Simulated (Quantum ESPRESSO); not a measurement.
## NaCl (Fm-3m): modes at Γ and the response to a field

Aim: the zone-centre modes of NaCl (Fm-3m).

Main program and level: Quantum ESPRESSO 7.5; DFT LDA, scalar-relativistic, plane waves, PseudoDojo norm-conserving pseudopotentials.

The database entry behind the starting cell differs from later determinations by our own check (an axis about 0.4 % short against later determinations), so it need not match the best structure at ambient conditions.

## Step 1: The structure

Symmetry: Fm-3m, No. 225, cubic system. The conventional cell has a = 5.620 Å, b = 5.620 Å, c = 5.620 Å, α = 90.00°, β = 90.00°, γ = 90.00°. Nearest to Na lie 6 Cl at 2.81 Å. Nearest to Cl lie 6 Na at 2.81 Å. Farther neighbours and most contacts between anions are not listed.

## Step 2: A probe with smearing

Before anything dear is run, a loose run with smearing shows whether this is a metal and how far the cell is from rest.

probe.in

```
&control
   calculation = 'scf'
   prefix = 'x'
   outdir = './tmp'
   pseudo_dir = './pseudo'
   tprnfor = .true.
   tstress = .true.
   verbosity = 'high'
/
&system
   ibrav = 0
   nat = 2
   ntyp = 2
   ecutwfc = 88.0
   occupations = 'smearing'
   smearing = 'gaussian'
   degauss = 0.01
/
&electrons
   conv_thr = 1.0d-07
   mixing_beta = 0.7
   electron_maxstep = 100
/
ATOMIC_SPECIES
 Na     22.9898  Na.upf
 Cl     35.4500  Cl.upf
CELL_PARAMETERS angstrom
     0.000000000    2.810000000    2.810000000
     2.810000000    0.000000000    2.810000000
     2.810000000    2.810000000    0.000000000
ATOMIC_POSITIONS crystal
 Na     0.000000000   0.000000000   0.000000000
 Cl     0.500000000   0.500000000   0.500000000
K_POINTS automatic
 6 6 6 0 0 0
```

Command:

```sh
> OMP_NUM_THREADS=1 mpirun -n 4 pw.x -nk 4 -in probe.in > probe.out
```

What it wrote:

```text
[banners, grids, parts of the stress and lines that vanish by symmetry left out]
Program PWSCF v.7.5
     Message from routine setup:
     using ibrav=0 with symmetry is DISCOURAGED, use correct ibrav instead
[...]
kinetic-energy cutoff     =      88.0000  Ry
     charge density cutoff     =     352.0000  Ry
     scf convergence threshold =      1.0E-07
[...]
Exchange-correlation= SLA  PW   NOGX NOGC
                           (   1   4   0   0   0   0   0)
[...]
48 Sym. Ops., with inversion, found
[...]
(     0          1          0      )
                  (     0          0          1      )
[...]
( -0.0000000  1.0000000  0.0000000 )
                  ( -0.0000000  0.0000000  1.0000000 )
[...]
(     1          0         -1      )
                  (     0          0         -1      )
[...]
(  0.0000000 -1.0000000 -0.0000000 )
[...]
(    -1          1          0      )
                  (     0          1         -1      )
[...]
( -1.0000000  0.0000000 -0.0000000 )
                  ( -0.0000000  1.0000000 -0.0000000 )
[...]
number of k points=    16  Gaussian smearing, width (Ry)=  0.0100
[...]
End of self-consistent calculation
[...]
the Fermi energy is     4.4187 ev
!    total energy              =    -124.29551347 Ry
[...]
convergence has been achieved in   6 iterations
[...]
atom    1 type  1   force =     0.00000000    0.00000000   -0.00000000
     atom    2 type  2   force =     0.00000000    0.00000000   -0.00000000
[...]
Total force =     0.000000     Total SCF correction =     0.000000
[...]
total   stress  (Ry/bohr**3)                   (kbar)     P=      -21.77
[...]
XML data file, charge density, pseudopotentials, collected wavefunctions

   JOB DONE.
```

The job ended after 6.2 s (4 MPI ranks of Intel Xeon at 2.70GHz, shared host; 23 s of CPU time).

Read from the output:

```yaml
volume_per_atom: 22.19 Å³
pressure: -2.177 GPa
gap_on_the_k_mesh: 4.733 eV
```

A gap of 4.7 eV opens on this mesh, so the crystal is taken as an insulator; the start stands at -2.2 GPa.

## Step 3: Relaxing the cell and atoms

The relaxation runs at a cutoff a fifth above that of the response, since stress converges more slowly with the basis than frequencies do. Forces and stress are brought to rest with tight thresholds.

relax.in

```
&control
   calculation = 'vc-relax'
   prefix = 'x'
   outdir = './tmp'
   pseudo_dir = './pseudo'
   tprnfor = .true.
   tstress = .true.
   forc_conv_thr = 2.0d-05
   etot_conv_thr = 1.0d-07
   nstep = 40
/
&system
   ibrav = 0
   nat = 2
   ntyp = 2
   ecutwfc = 106
   occupations = 'fixed'
   nbnd = 10
/
&electrons
   conv_thr = 1.0d-11
   mixing_beta = 0.7
   electron_maxstep = 100
/
&ions
/
&cell
   press_conv_thr = 0.2
/
ATOMIC_SPECIES
 Na     22.9898  Na.upf
 Cl     35.4500  Cl.upf
CELL_PARAMETERS angstrom
     0.000000000    2.810000000    2.810000000
     2.810000000    0.000000000    2.810000000
     2.810000000    2.810000000    0.000000000
ATOMIC_POSITIONS crystal
 Na     0.000000000   0.000000000   0.000000000
 Cl     0.500000000   0.500000000   0.500000000
K_POINTS automatic
 6 6 6 0 0 0
```

Command:

```sh
> OMP_NUM_THREADS=1 mpirun -n 4 pw.x -nk 4 -in relax.in > relax.out
```

What it wrote:

```text
[banners, grids, parts of the stress and lines that vanish by symmetry left out]
[banner, memory and clock lines left out]
Program PWSCF v.7.5

[...]
kinetic-energy cutoff     =     106.0000  Ry
     charge density cutoff     =     424.0000  Ry
     scf convergence threshold =      1.0E-11
[...]
energy convergence thresh.=      1.0E-07
     force convergence thresh. =      2.0E-05
     press convergence thresh. =      2.0E-01
     Exchange-correlation= SLA  PW   NOGX NOGC
                           (   1   4   0   0   0   0   0)
[...]
48 Sym. Ops., with inversion, found
[...]
number of k points=    16
[...]
End of self-consistent calculation
[...]
highest occupied, lowest unoccupied level (ev):     0.9000    5.6336
!    total energy              =    -124.29553865 Ry
[...]
convergence has been achieved in   9 iterations
[...]
atom    1 type  1   force =    -0.00000000   -0.00000000    0.00000000
     atom    2 type  2   force =     0.00000000   -0.00000000   -0.00000000
     Total force =     0.000000     Total SCF correction =     0.000000
[...]
total   stress  (Ry/bohr**3)                   (kbar)     P=      -21.92
[...]
number of bfgs steps    =   0
[...]
CELL_PARAMETERS (angstrom)
[...]
ATOMIC_POSITIONS (crystal)
Na               0.0000000000        0.0000000000       -0.0000000000
Cl               0.5000000000        0.5000000000        0.5000000000
[...]
New effective cutoffs (rho, wfc):  427.05  106.77
[...]
End of self-consistent calculation
[...]
highest occupied, lowest unoccupied level (ev):     0.9867    5.7632
!    total energy              =    -124.29600824 Ry
[...]
convergence has been achieved in   6 iterations
[...]
atom    1 type  1   force =     0.00000000   -0.00000000   -0.00000000
     atom    2 type  2   force =    -0.00000000   -0.00000000    0.00000000
     Total force =     0.000000     Total SCF correction =     0.000000
[...]
total   stress  (Ry/bohr**3)                   (kbar)     P=      -19.48
[...]
number of bfgs steps    =   1
[...]
WARNING: bfgs curvature condition failed, Theta= 0.907
[...]
CELL_PARAMETERS (angstrom)
[...]
ATOMIC_POSITIONS (crystal)
Na              -0.0000000000        0.0000000000       -0.0000000000
Cl               0.5000000000        0.5000000000        0.5000000000
[...]
New effective cutoffs (rho, wfc):  431.88  107.98
[...]
End of self-consistent calculation
[...]
highest occupied, lowest unoccupied level (ev):     1.1199    5.9624
!    total energy              =    -124.29659907 Ry
[...]
convergence has been achieved in   7 iterations
[...]
atom    1 type  1   force =    -0.00000000    0.00000000    0.00000000
     atom    2 type  2   force =     0.00000000    0.00000000   -0.00000000
     Total force =     0.000000     Total SCF correction =     0.000000
[...]
total   stress  (Ry/bohr**3)                   (kbar)     P=      -15.53
[...]
number of bfgs steps    =   2
[...]
CELL_PARAMETERS (angstrom)
[...]
ATOMIC_POSITIONS (crystal)
[...]
New effective cutoffs (rho, wfc):  439.28  109.83
[...]
End of self-consistent calculation
[...]
highest occupied, lowest unoccupied level (ev):     1.3269    6.2725
!    total energy              =    -124.29721125 Ry
[...]
convergence has been achieved in   7 iterations
[...]
atom    1 type  1   force =     0.00000000    0.00000000    0.00000000
     atom    2 type  2   force =     0.00000000    0.00000000    0.00000000
     Total force =     0.000000     Total SCF correction =     0.000000
[...]
total   stress  (Ry/bohr**3)                   (kbar)     P=       -8.88
[...]
number of bfgs steps    =   3
[...]
CELL_PARAMETERS (angstrom)
[...]
ATOMIC_POSITIONS (crystal)
[...]
New effective cutoffs (rho, wfc):  449.06  112.28
[...]
End of self-consistent calculation
[...]
highest occupied, lowest unoccupied level (ev):     1.6057    6.6912
!    total energy              =    -124.29746599 Ry
[...]
convergence has been achieved in   7 iterations
[...]
atom    1 type  1   force =     0.00000000    0.00000000    0.00000000
     atom    2 type  2   force =     0.00000000    0.00000000    0.00000000
     Total force =     0.000000     Total SCF correction =     0.000000
[...]
total   stress  (Ry/bohr**3)                   (kbar)     P=        1.07
[...]
number of bfgs steps    =   4
[...]
CELL_PARAMETERS (angstrom)
[...]
ATOMIC_POSITIONS (crystal)
[...]
New effective cutoffs (rho, wfc):  448.01  112.01
[...]
End of self-consistent calculation
[...]
highest occupied, lowest unoccupied level (ev):     1.5755    6.6458
!    total energy              =    -124.29746931 Ry
[...]
convergence has been achieved in   7 iterations
[...]
atom    1 type  1   force =     0.00000000    0.00000000   -0.00000000
     atom    2 type  2   force =    -0.00000000    0.00000000    0.00000000
     Total force =     0.000000     Total SCF correction =     0.000000
[...]
total   stress  (Ry/bohr**3)                   (kbar)     P=       -0.06
[...]
number of bfgs steps    =   5
[...]
CELL_PARAMETERS (angstrom)
[...]
ATOMIC_POSITIONS (crystal)
[...]
New effective cutoffs (rho, wfc):  448.07  112.03
[...]
End of self-consistent calculation
[...]
highest occupied, lowest unoccupied level (ev):     1.5771    6.6482
!    total energy              =    -124.29746932 Ry
[...]
convergence has been achieved in   4 iterations
[...]
atom    1 type  1   force =     0.00000000    0.00000000    0.00000000
     atom    2 type  2   force =     0.00000000    0.00000000    0.00000000
     Total force =     0.000000     Total SCF correction =     0.000000
[...]
total   stress  (Ry/bohr**3)                   (kbar)     P=       -0.00
[...]
bfgs converged in   7 scf cycles and   6 bfgs steps
[...]
End of BFGS Geometry Optimization
     Final enthalpy           =    -124.2974693173 Ry
     File ./tmp/x.bfgs deleted, as requested
[...]
CELL_PARAMETERS (angstrom)
[...]
ATOMIC_POSITIONS (crystal)
Na               0.0000000000        0.0000000000        0.0000000000
Cl               0.5000000000        0.5000000000        0.5000000000
[...]
Final scf calculation at the relaxed structure.
[...]
kinetic-energy cutoff     =     106.0000  Ry
     charge density cutoff     =     424.0000  Ry
     scf convergence threshold =      1.0E-13
[...]
press convergence thresh. =      2.0E-01
     Exchange-correlation= SLA  PW   NOGX NOGC
                           (   1   4   0   0   0   0   0)
[...]
48 Sym. Ops., with inversion, found
[...]
number of k points=    16
[...]
End of self-consistent calculation
[...]
highest occupied, lowest unoccupied level (ev):     1.5771    6.6482
!    total energy              =    -124.29746756 Ry
[...]
convergence has been achieved in  11 iterations
[...]
atom    1 type  1   force =     0.00000000    0.00000000    0.00000000
     atom    2 type  2   force =     0.00000000    0.00000000    0.00000000
     Total force =     0.000000     Total SCF correction =     0.000000
[...]
total   stress  (Ry/bohr**3)                   (kbar)     P=        0.01
[...]
XML data file, charge density, pseudopotentials, collected wavefunctions
```

Wall time 41 s (4 MPI ranks).

Step by step:

```tsv
step	energy less that of the first step (eV)	largest force (eV/Å)	pressure (GPa)	volume (Å³)
1	0.0000	0.0000	-2.19	44.38
2	-0.0064	0.0000	-1.95	43.88
3	-0.0144	0.0000	-1.55	43.15
4	-0.0228	0.0000	-0.89	42.06
5	-0.0262	0.0000	0.11	40.69
6	-0.0263	0.0000	-0.01	40.84
7	-0.0263	0.0000	0.00	40.83
8	-0.0262	0.0000	0.00	40.83
```

```tsv
conventional cell, symmetrised	before	after	change
a (Å)	5.620	5.466	-2.7 %
b (Å)	5.620	5.466	-2.7 %
c (Å)	5.620	5.466	-2.7 %
volume (Å³/atom)	22.19	20.42	-8.0 %
```

Final coordinates:

```xyz
2
Lattice="0.0000 2.7331 2.7331 2.7331 0.0000 2.7331 2.7331 2.7331 0.0000" Properties=species:S:1:pos:R:3 pbc="T T T"
Na    0.0000    0.0000    0.0000
Cl    2.7331    2.7331    2.7331
```

The last row of the table of steps is pw.x's closing run on a basis chosen anew for the final cell, so its energy can jump.

This step gave:

```yaml
volume_per_atom: 20.42 Å³
pressure: 0.001 GPa
gap_on_the_k_mesh: 5.071 eV
```

The volume changes by -8.0 % from the cell with which this run began.

## Step 4: Self-consistent run for the response

The response is built on this ground state, so it is converged far tighter than an energy would need. With a gap, occupations are fixed, which also allows the response to an electric field.

scf.in

```
&control
   calculation = 'scf'
   prefix = 'x'
   outdir = './tmp'
   pseudo_dir = './pseudo'
   tprnfor = .true.
   tstress = .true.
/
&system
   ibrav = 0
   nat = 2
   ntyp = 2
   ecutwfc = 88.0
   occupations = 'fixed'
   nbnd = 10
/
&electrons
   conv_thr = 1.0d-12
   mixing_beta = 0.7
   electron_maxstep = 100
/
ATOMIC_SPECIES
 Na     22.9898  Na.upf
 Cl     35.4500  Cl.upf
CELL_PARAMETERS angstrom
     0.000000000    2.733067526    2.733067526
     2.733067526    0.000000000    2.733067526
     2.733067526    2.733067526    0.000000000
ATOMIC_POSITIONS crystal
 Na     0.000000000   0.000000000   0.000000000
 Cl     0.500000000   0.500000000   0.500000000
K_POINTS automatic
 6 6 6 0 0 0
```

Command:

```sh
> OMP_NUM_THREADS=1 mpirun -n 4 pw.x -nk 4 -in scf.in > scf.out
```

What it wrote:

```text
[banners, grids, parts of the stress and lines that vanish by symmetry left out]
[banner, memory and clock lines left out]
Program PWSCF v.7.5

[...]
kinetic-energy cutoff     =      88.0000  Ry
     charge density cutoff     =     352.0000  Ry
     scf convergence threshold =      1.0E-12
[...]
Exchange-correlation= SLA  PW   NOGX NOGC
                           (   1   4   0   0   0   0   0)
[...]
48 Sym. Ops., with inversion, found
[...]
number of k points=    16
[...]
End of self-consistent calculation
[...]
highest occupied, lowest unoccupied level (ev):     1.5771    6.6483
!    total energy              =    -124.29744201 Ry
[...]
convergence has been achieved in  10 iterations
[...]
atom    1 type  1   force =     0.00000000    0.00000000   -0.00000000
     atom    2 type  2   force =    -0.00000000   -0.00000000   -0.00000000
     Total force =     0.000000     Total SCF correction =     0.000000
[...]
total   stress  (Ry/bohr**3)                   (kbar)     P=       -0.01
[...]
XML data file, charge density, pseudopotentials, collected wavefunctions
```

Elapsed: 4 s, on 4 MPI ranks; 15 s of CPU time.

Numbers from this step:

- pressure: -0.001 GPa

The cell stands at -0.001 GPa, close enough for phonons.

(Continued in part 2 of 2.)

[Host names and launcher messages were left out of these logs when they were recorded.]

[Logs are printed without paths, hosts, clocks, repeated set-up lines and the standing remarks that a program may print on its own settings, such as how far it seeks lower states.]

[Hosts, paths, dates, database ids (printed as entryN), source tags and the programs' standing remarks are cut or masked in the printed files.]
